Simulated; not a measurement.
# Simulated STM of Ni(111)-(√3×√3)R30°-H, hcp site, part 3 of 3

Aim: Tersoff-Hamann images and vacuum spectra of Ni(111)-(√3×√3)R30°-H, hcp site.

Plane-wave DFT, PBE-D3(BJ), built-in PAW (the session's first sound run).

So far, work function, upper face (eV): step 2 (relaxation) 5.13.

### 3. Band densities for the images (continued)

Level of this step: plane-wave DFT, PBE-D3(BJ), built-in PAW; Tersoff-Hamann images.

Band density in the ca plane at fractional y = 0.000, with atoms of Ni and H within 0.2 Å of it.

Ten steps, logarithmic in the rise over the least value, from '0' (0.0 Å⁻³) to '9' (4.2 Å⁻³), each cell a mean:
```
01378620000000000015885210000000000000000000
00133310000001232002342100000000000000000000
00000000000002676200000000000000000000000000
00000000000003797200000100000000000000000000
00000000010002575200000000000000000000000000
00000000244200122000000000000000000000000000
00000001588410000000000000000000000000000000
00000001589510000000000000000000000000000000
00111100245310000001211000000000000000000000
01356420011000000013564200000000000000000000
01489730000000000016996310000000000000000000
```
Columns run along c (16.0 Å, from fractional 0.29 to 0.97 of the cell), rows up along a (4.3 Å). Atoms in or near the plane, at fractional coordinates: Ni at (0.36, 0.00), Ni at (0.44, 0.33), Ni at (0.53, 0.67), Ni at (0.61, 0.00), H at (0.65, 0.67).

By hand: a state at energy E under a flat barrier decays with κ = 0.512 √(barrier in eV) Å⁻¹. For the window at +0.2 V the mean barrier is 5.14 − (+0.10) = 5.04 eV, so κ = 1.15 Å⁻¹ for states at the zone centre; the fit gives 1.22 Å⁻¹. It is larger, as for states with momentum along the surface, which decay faster.

Over the biases and setpoints the corrugation runs from 0.011 to 0.18 Å.

### 4. Varying the input

A run with a changed input: it repeats the earlier run that gave the images with kpoints.mp_grid.grid from [18, 18, 1] to [4, 4, 1]; its output block differs too.

input.yaml reads:

```yaml
crystal:
  lattice:
    - [4.3111019473, 0.0, 0.0]
    - [2.1555509736, 3.7335238047, 0.0]
    - [0.0, 0.0, 23.7552513246]
  atoms:
    - { symbol: Ni, position: [-1.7e-09, 0.0, 0.3578156208], spin: 0.7 }
    - { symbol: Ni, position: [0.333333335, 0.3333333317, 0.3578156208], spin: 0.7 }
    - { symbol: Ni, position: [0.6666666667, 0.6666666683, 0.3578156208], spin: 0.7 }
    - { symbol: Ni, position: [0.0, 0.6666666667, 0.4433660921], spin: 0.7 }
    - { symbol: Ni, position: [0.3333333333, 0.0, 0.4433660921], spin: 0.7 }
    - { symbol: Ni, position: [0.6666666667, 0.3333333333, 0.4433660921], spin: 0.7 }
    - { symbol: Ni, position: [0.0, 0.3333333333, 0.5274279493], spin: 0.7 }
    - { symbol: Ni, position: [0.3333333333, 0.6666666667, 0.5274279493], spin: 0.7 }
    - { symbol: Ni, position: [0.6666666667, 0.0, 0.5269459672], spin: 0.7 }
    - { symbol: Ni, position: [-0.0015480562, 0.0, 0.6118761632], spin: 0.7 }
    - { symbol: Ni, position: [0.3348813896, 0.3317852771, 0.6118761632], spin: 0.7 }
    - { symbol: Ni, position: [0.6666666667, 0.6682147229, 0.6118761632], spin: 0.7 }
    - { symbol: H, position: [0.6666666667, 1.0, 0.6506103313] }
magnetization:
  spin_polarized: true
kpoints:
  mp_grid: { grid: [4, 4, 1] }
hamiltonian:
  xc: pbe
  dispersion: d3bj
scf:
  occupations: { method: fermi_dirac, width: 0.05 }
  convergence: { dr2_threshold: 1.0e-09 }
  n_extra_bands: 26
efield:
  axis: 3
  dipole_correction: true
  ramp_position: 0.97
  ramp_width: 0.06
output:
  band_densities: [{ e_range: [-0.7, 0] }, { e_range: [0, 0.7] }]
  write_potential: true
  write_density: true
  volumetric_format: npy
basis:
  ecutwfc: "600 eV"
```

Run with:

```
$ dft run input.yaml --threads 4 --pin off --max-ram 12288MiB --backend cpu --events-out ev --progress --plain --runs-dir out
```

Numbers of over 12 decimals in the logs are rounded to 6 here.

The log of the run:

```text
[...]
Crystal: 13 atoms, lattice volume = 382.355 Å³
Basis set: ecut = 600 eV, 12833 PW (Γ)
Bands: 135, of which v1, the nominal top of the filled ones, is band 109 counted from 1 (108 counted from 0)
Symmetry: 6 space group operations
k-points: 4 of 16 (time reversal used)
[...]
Starting moments: Σ|m| = 8.4 μB on 12 of 13 sites
[...]
SCF iter   1: F=—  HF=-70082.954353 eV  |F-HF|=—  |Δ(HF+E_count)|=         —  Δρ=4.27e-2 (↑1.75e-2 ↓4.27e-2)  dr2=7.82e0  dr2_m=2.48e0  M=10.283 μB ∫|m|=10.855 μB  β_m=1.00  ethr=3.10e-3  p=0.000 e·Å  D=9.10e-8 V/Å  ΔV_dip=-0.00 eV  dr2_dipole=4.43e-2  V_vac-E_F(+/−)=7.20/7.20 eV  ⟨swp⟩=9.8  Hψ=6151  notcnv=0  defer=38
[...]
SCF iter  20: F=-70093.410035 eV  HF=-70093.410035 eV  |F-HF|=1.14e-9  |Δ(HF+E_count)|=  1.89e-10  Δρ=2.55e-7 (↑8.55e-8 ↓2.55e-7)  dr2=7.81e-10  dr2_m=3.01e-11  M=8.102 μB ∫|m|=9.153 μB  ethr=1.00e-12  p=-0.006 e·Å  D=-2.84e-3 V/Å  ΔV_dip=0.07 eV  dr2_dipole=2.15e-10  V_vac-E_F(+/−)=5.14/5.07 eV  ⟨swp⟩=12.6  Hψ=4545  notcnv=0
SCF 1 converged in 20 iterations: F = -70093.410035 eV  dr2 = 7.81e-10
[...]
SCF converged after 20 iterations
Magnetization: 8.1023 μB (112.5512 up, 104.4488 down)
Absolute magnetization: 9.1617 μB (∫|ρ↑−ρ↓|, with the PAW one-centre terms)
[...]
Per-site moments (μB) at R_I (Å): [(0.751993, 1.026719), (0.751993, 1.026719), (0.751993, 1.026719), (0.786216, 1.011014), (0.786216, 1.011014), (0.786216, 1.011014), (0.728344, 1.014844), (0.728344, 1.014844), (0.778106, 1.011014), (0.532631, 0.701564), (0.532631, 0.701564), (0.532631, 0.701564), (-0.00548813, 0.701564)]
Free energy (F): -70093.410035 eV
[...]
Internal energy: -70093.214258 eV  (E = F + TS)
E sigma→0 (E₀):  -70093.312147 eV
Entropy (-TS):   -0.195777 eV (-15.060 meV/atom)
Fermi energy:    2.941176 eV
Dipole field:    D = -0.002821 V/Å  (p = -0.005962 e·Å, saw-weighted, corrected)
Work function:   Φ+ = 5.1417 eV   Φ− = 5.0747 eV
[...]
--- Band table (eV; the first three rows and the last of 8) ---
  k-point 0 ↑: bands = [... 105 lower, 2.1407, 2.1427, 2.1427, 2.1972, 2.1972, 2.3026, 2.3026, 2.8945, ... 22 higher]
  k-point 1 ↑: bands = [... 105 lower, 2.2071, 2.2300, 2.2725, 2.3069, 2.3154, 2.3565, 3.1910, 3.9278, ... 22 higher]
  k-point 2 ↑: bands = [... 105 lower, 2.1902, 2.2103, 2.2496, 2.2844, 2.3296, 2.4869, 2.5296, 2.8209, ... 22 higher]
  k-point 3 ↓: bands = [... 105 lower, 3.0085, 3.0113, 3.1318, 3.1931, 3.2020, 3.2254, 3.3692, 3.3780, ... 22 higher]
--- Band densities, each state counted as filled ---
  window                                       electrons  max residual (eV)  cut levels
  e_range: [-0.7, 0]                5.437500 + 11.937500             2.5e-6           0
  e_range: [0, 0.7]                  1.125000 + 8.375000             1.0e-4           0
```

Elapsed: 45 s, on 4 threads of Arm Neoverse V1, shared host; peak memory 2.1 GiB.

```csv
quantity,this run,earlier run,difference
"work function, upper face (eV)",5.142,5.144,-0.0025
"work function, lower face (eV)",5.075,5.052,0.022
dipole along the normal (e·Å),-0.005962,-0.008173,0.0022
total moment (μB),8.102,7.551,0.55
decay constant at -0.7 V (Å⁻¹),1.295,1.289,0.0063
"corrugation at -0.7 V, setpoint from 2.5 Å (Å)",0.1027,0.07395,0.029
"corrugation at -0.7 V, setpoint from 2.5 Å, polarised tip (Å)",0.1317,0.1039,0.028
decay constant at +0.7 V (Å⁻¹),1.226,1.210,0.015
"corrugation at +0.7 V, setpoint from 2.5 Å (Å)",0.1026,0.1766,-0.074
```

What moves beyond 0.01 in its unit (for the dipole 0.5 % and 5e-5 e·Å, for corrugations under 0.1 Å a tenth of their size): dipole along the normal (+0.00221 e·Å), total moment (+0.551 μB), corrugation at +0.7 V, setpoint from 2.5 Å (-0.074 Å), corrugation at -0.7 V, setpoint from 2.5 Å (+0.0287 Å) and corrugation at -0.7 V, setpoint from 2.5 Å, polarised tip (+0.0278 Å), among others.

The change shows in the results, which are not taken further.

### 5. A changed input

Another changed input: it repeats the earlier run that gave the images with scf.lower_state_search to off and kpoints.mp_grid.grid from [18, 18, 1] to [6, 6, 1]; its output block differs too.

input.yaml: that of step 4 with these lines changed.

```diff
@@ -22,3 +22,3 @@
 kpoints:
-  mp_grid: { grid: [4, 4, 1] }
+  mp_grid: { grid: [6, 6, 1] }
 hamiltonian:
@@ -30,2 +30,3 @@
   n_extra_bands: 26
+  lower_state_search: "off"
 efield:
```

The log of the run:

```text
[...]
Crystal: 13 atoms, lattice volume = 382.355 Å³
Basis set: ecut = 600 eV, 12833 PW (Γ)
Bands: 135, of which v1, the nominal top of the filled ones, is band 109 counted from 1 (108 counted from 0)
Symmetry: 6 space group operations
k-points: 7 of 36 (time reversal used)
[...]
Starting moments: Σ|m| = 8.4 μB on 12 of 13 sites
[...]
SCF iter   1: F=—  HF=-70096.243873 eV  |F-HF|=—  |Δ(HF+E_count)|=         —  Δρ=3.80e-2 (↑2.29e-2 ↓3.80e-2)  dr2=3.60e1  dr2_m=8.30e-1  M=6.530 μB ∫|m|=6.897 μB  β_m=0.30  ethr=3.10e-3  p=0.000 e·Å  D=9.10e-8 V/Å  ΔV_dip=-0.00 eV  dr2_dipole=2.29e0  V_vac-E_F(+/−)=9.34/9.34 eV  ⟨swp⟩=8.6  Hψ=10226  notcnv=0  defer=84
[...]
SCF iter  10: F=—  HF=-70093.467022 eV  |F-HF|=—  |Δ(HF+E_count)|=   3.60e-3  Δρ=2.77e-3 (↑2.44e-3 ↓2.77e-3)  dr2=2.61e-3  dr2_m=2.35e-2  M=7.749 μB ∫|m|=8.685 μB  β_m=1.20  ethr=2.38e-6  p=-0.006 e·Å  D=-2.98e-3 V/Å  ΔV_dip=0.07 eV  dr2_dipole=5.96e-5  V_vac-E_F(+/−)=5.18/5.11 eV  ⟨swp⟩=1.9  Hψ=2269  notcnv=0  defer=196
[...]
spin-set hold released at iteration 10 (site moments contracting): the magnetisation degrees of freedom join the quasi-Newton model from the next iteration; the mixer history was flushed
SCF iter  11: F=—  HF=-70093.462711 eV  |F-HF|=—  |Δ(HF+E_count)|=   4.31e-3  Δρ=8.98e-4 (↑4.61e-4 ↓8.98e-4)  dr2=1.34e-2  dr2_m=3.16e-4  M=7.760 μB ∫|m|=8.782 μB  β_m=0.34  ethr=1.20e-6  p=-0.006 e·Å  D=-3.01e-3 V/Å  ΔV_dip=0.07 eV  dr2_dipole=8.97e-4  V_vac-E_F(+/−)=5.18/5.11 eV  ⟨swp⟩=2.4  Hψ=3197  notcnv=0  defer=196
[...]
SCF iter  33: F=-70093.474891 eV  HF=-70093.474891 eV  |F-HF|=7.57e-10  |Δ(HF+E_count)|=  2.91e-10  Δρ=2.21e-7 (↑1.98e-7 ↓2.21e-7)  dr2=5.80e-10  dr2_m=2.58e-11  M=7.860 μB ∫|m|=8.943 μB  ethr=1.00e-12  p=-0.007 e·Å  D=-3.33e-3 V/Å  ΔV_dip=0.08 eV  dr2_dipole=2.17e-11  V_vac-E_F(+/−)=5.17/5.09 eV  ⟨swp⟩=13.6  Hψ=8445  notcnv=0
SCF 1 converged in 33 iterations: F = -70093.474891 eV  dr2 = 5.80e-10
[...]
SCF converged after 33 iterations
Magnetization: 7.8599 μB (112.4300 up, 104.5700 down)
Absolute magnetization: 8.9523 μB (∫|ρ↑−ρ↓|, with the PAW one-centre terms)
[...]
Per-site moments (μB) at R_I (Å): [(0.742747, 1.026719), (0.742747, 1.026719), (0.742747, 1.026719), (0.740625, 1.011014), (0.740625, 1.011014), (0.740625, 1.011014), (0.701558, 1.014844), (0.701558, 1.014844), (0.745042, 1.011014), (0.537330, 0.701564), (0.537330, 0.701564), (0.537330, 0.701564), (-0.00596717, 0.701564)]
Free energy (F): -70093.474891 eV
[...]
Internal energy: -70093.294113 eV  (E = F + TS)
E sigma→0 (E₀):  -70093.384502 eV
Entropy (-TS):   -0.180779 eV (-13.906 meV/atom)
Fermi energy:    2.924744 eV
Dipole field:    D = -0.003326 V/Å  (p = -0.007027 e·Å, saw-weighted, corrected)
Work function:   Φ+ = 5.1723 eV   Φ− = 5.0932 eV
[...]
--- Band table (eV; the first three rows and the last of 14) ---
  k-point 0 ↑: bands = [... 105 lower, 2.1364, 2.1364, 2.1430, 2.1768, 2.1768, 2.2949, 2.2949, 2.8870, ... 22 higher]
  k-point 1 ↑: bands = [... 105 lower, 2.1621, 2.1714, 2.2415, 2.2607, 2.2801, 2.3137, 2.7775, 3.8158, ... 22 higher]
  k-point 2 ↑: bands = [... 105 lower, 2.2217, 2.2697, 2.2943, 2.3116, 2.3453, 2.4477, 3.1304, 3.3129, ... 22 higher]
  k-point 6 ↓: bands = [... 105 lower, 2.8137, 2.8137, 2.8336, 2.9059, 2.9059, 2.9109, 3.1509, 3.1509, ... 22 higher]
--- Band densities, each state counted as filled ---
  window                                       electrons  max residual (eV)  cut levels
  e_range: [-0.7, 0]                5.916667 + 12.111111             3.0e-6           0
  e_range: [0, 0.7]                  1.166667 + 7.972222             3.6e-5           0
```

Elapsed: 92 s, on 4 threads; peak memory 2.5 GiB; 6 min of CPU time.

```csv
quantity,this run,earlier run,difference
"work function, upper face (eV)",5.172,5.144,0.028
"work function, lower face (eV)",5.093,5.052,0.041
dipole along the normal (e·Å),-0.007027,-0.008173,0.0011
total moment (μB),7.860,7.551,0.31
decay constant at -0.7 V (Å⁻¹),1.275,1.289,-0.013
"corrugation at -0.7 V, setpoint from 2.5 Å (Å)",0.08381,0.07395,0.0099
"corrugation at -0.7 V, setpoint from 2.5 Å, polarised tip (Å)",0.1097,0.1039,0.0058
decay constant at +0.7 V (Å⁻¹),1.224,1.210,0.014
"corrugation at +0.7 V, setpoint from 2.5 Å (Å)",0.1652,0.1766,-0.011
```

What moves beyond 0.01 in its unit (for the dipole 0.5 % and 5e-5 e·Å, for corrugations under 0.1 Å a tenth of their size): dipole along the normal (+0.00115 e·Å), total moment (+0.309 μB), work function, lower face (+0.0409 eV), work function, upper face (+0.028 eV) and decay constant at +0.7 V (+0.0142 Å⁻¹), among others.

The change shows in the results, which are not taken further.

### 6. Outcome

```yaml
work_function: 5.14 eV
filled_states_sample_bias_minus_0p2_v_setpoint_the_mean_density_at_2p5_a: corrugation 0.078 Å, highest over H
filled_states_sample_bias_minus_0p2_v_setpoint_the_mean_density_at_4_a: corrugation 0.024 Å, highest over H
filled_states_sample_bias_minus_0p7_v_setpoint_the_mean_density_at_2p5_a: corrugation 0.074 Å, highest over H
filled_states_sample_bias_minus_0p7_v_setpoint_the_mean_density_at_4_a: corrugation 0.026 Å, highest over H
filled_states_sample_bias_minus_1p5_v_setpoint_the_mean_density_at_2p5_a: corrugation 0.036 Å, highest over H
filled_states_sample_bias_minus_1p5_v_setpoint_the_mean_density_at_4_a: corrugation 0.011 Å, highest over H
empty_states_sample_bias_plus_0p2_v_setpoint_the_mean_density_at_2p5_a: corrugation 0.13 Å, highest over H
empty_states_sample_bias_plus_0p2_v_setpoint_the_mean_density_at_4_a: corrugation 0.048 Å, highest over H
empty_states_sample_bias_plus_0p7_v_setpoint_the_mean_density_at_2p5_a: corrugation 0.18 Å, highest over H
empty_states_sample_bias_plus_0p7_v_setpoint_the_mean_density_at_4_a: corrugation 0.070 Å, highest over H
empty_states_sample_bias_plus_1p5_v_setpoint_the_mean_density_at_2p5_a: corrugation 0.12 Å, highest over H
empty_states_sample_bias_plus_1p5_v_setpoint_the_mean_density_at_4_a: corrugation 0.037 Å, highest over H
```

In words: The bright spots lie over H in the filled states and over H in the empty states, with corrugations from 0.011 to 0.18 Å. Between 3 and 5 Å the density falls as exp(−2κz) with κ from 1.17 to 1.31 Å⁻¹, so the current drops by a factor of 10 to 14 per ångström. A spin-polarised tip changes the corrugation; over all biases run the largest change is from 0.13 to 0.16 Å. The Tersoff-Hamann model takes an s-wave tip and leaves out forces between tip and sample. Images nearer than 3 Å are at the edge of what it can describe. The in-plane cell was held at the value typed in, not relaxed. The magnetic order is the one reached from the typed start; other orders were not compared.

[Logs are printed without paths, hosts, clocks, repeated set-up lines and the standing remarks that a program may print on its own settings, such as how far it seeks lower states.]

[Hosts, paths, dates, database ids (printed as entryN), source tags and the programs' standing remarks are cut or masked in the printed files.]
